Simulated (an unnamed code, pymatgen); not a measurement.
## Powder indexing, worked

Radiation: neutrons of λ = 1.225 Å. One phase. It contains Pb, Zn and O.

The pattern is calculated, not measured: kinematic powder neutron diffraction, constant wavelength, bound coherent scattering lengths of natural elements, Lorentz factor 1/(sin² θ cos θ), nuclear scattering alone (pymatgen; isotropic B of 0.69 Å² (Pb), 0.82 Å² (Zn) and 1.13 Å² (O)). Listed are lines of intensity 1 or more between 0° and 50°.

```csv
2θ (°),d (Å),I
9.380,7.4914,6.4
18.823,3.7457,1.7
25.888,2.7344,66.8
26.318,2.6905,30.6
27.591,2.5686,42.7
28.397,2.4971,48.0
32.203,2.2085,30.5
33.953,2.0978,27.3
36.937,1.9335,100.0
38.179,1.8729,3.2
38.194,1.8721,1.4
38.802,1.8439,18.6
41.771,1.7181,1.2
45.922,1.5701,20.8
46.707,1.5452,58.2
47.237,1.5288,67.3
```

Q: What are the crystal system, the lattice parameters and the possible space groups?

A cell with tetragonal axes accounts for every line: 1/d² = (h² + k²)/a² + l²/c². Least squares over the listed lines gives 1/a² = 0.066874 and 1/c² = 0.017819 Å⁻².

| 2θ (°) | 1/d² obs | hkl | 1/d² calc |
| --- | --- | --- | --- |
| 9.380 | 0.01782 | 001 | 0.01782 |
| 18.823 | 0.07128 | 002 | 0.07128 |
| 25.888 | 0.13375 | 110 | 0.13375 |
| 26.318 | 0.13815 | 102 | 0.13815 |
| 27.591 | 0.15157 | 111 | 0.15157 |
| 28.397 | 0.16037 | 003 | 0.16037 |
| 32.203 | 0.20503 | 112 | 0.20502 |
| 33.953 | 0.22724 | 103 | 0.22725 |
| 36.937 | 0.26749 | 200 | 0.26750 |
| 38.179 | 0.28510 | 004 | 0.28510 |
| 38.194 | 0.28532 | 201 | 0.28532 |
| 38.802 | 0.29412 | 113 | 0.29412 |
| 41.771 | 0.33877 | 202 | 0.33877 |
| 45.922 | 0.40565 | 212 | 0.40565 |
| 46.707 | 0.41885 | 114 | 0.41885 |
| 47.237 | 0.42787 | 203 | 0.42787 |

Cell: a = 3.8670 Å, c = 7.4913 Å; volume 112.0 Å³.

In the true structure no condition holds for general hkl: the lattice is primitive. Further conditions: hk0: h+k=2n (conditions on zones mark glide planes, those on rows screw axes). Absences alone leave P4/n and P4/nmm; intensities must choose among them.

The lines alone don't give the cell's content. In the model, 2 formula units of ZnPbO2 fill the cell, 14.0 Å³ a site, density 9.03 g/cm³.

The structure behind the pattern is ZnPbO2 in P4/nmm (no. 129, origin choice 1):

```csv
site,atom,x,y,z
2c,Pb,0,1/2,0.1694
2c,Zn,0,1/2,0.5855
2c,O,0,1/2,0.8610
2b,O,1/2,1/2,1/2
```

The structure is made up (other elements in a known structure type) and was relaxed with DFT (r2SCAN) in that symmetry; it need not be stable.

What the underlying runs cost (ZnPbO2), all on 4 threads of Arm Neoverse V2, shared host:

| program | run | level | atoms | k-mesh | cutoff | wall time |
| --- | --- | --- | --- | --- | --- | --- |
| pymatgen | neutron powder pattern | – | – | – | – | 1.3 s |
| unnamed code | cell relaxation | r2SCAN | 8 | 7×7×4 | 500 eV | 39 s |

[Logs are printed without paths, hosts, clocks, repeated set-up lines and the standing remarks that a program may print on its own settings, such as how far it seeks lower states.]

[A formula made up here can match a known compound.]
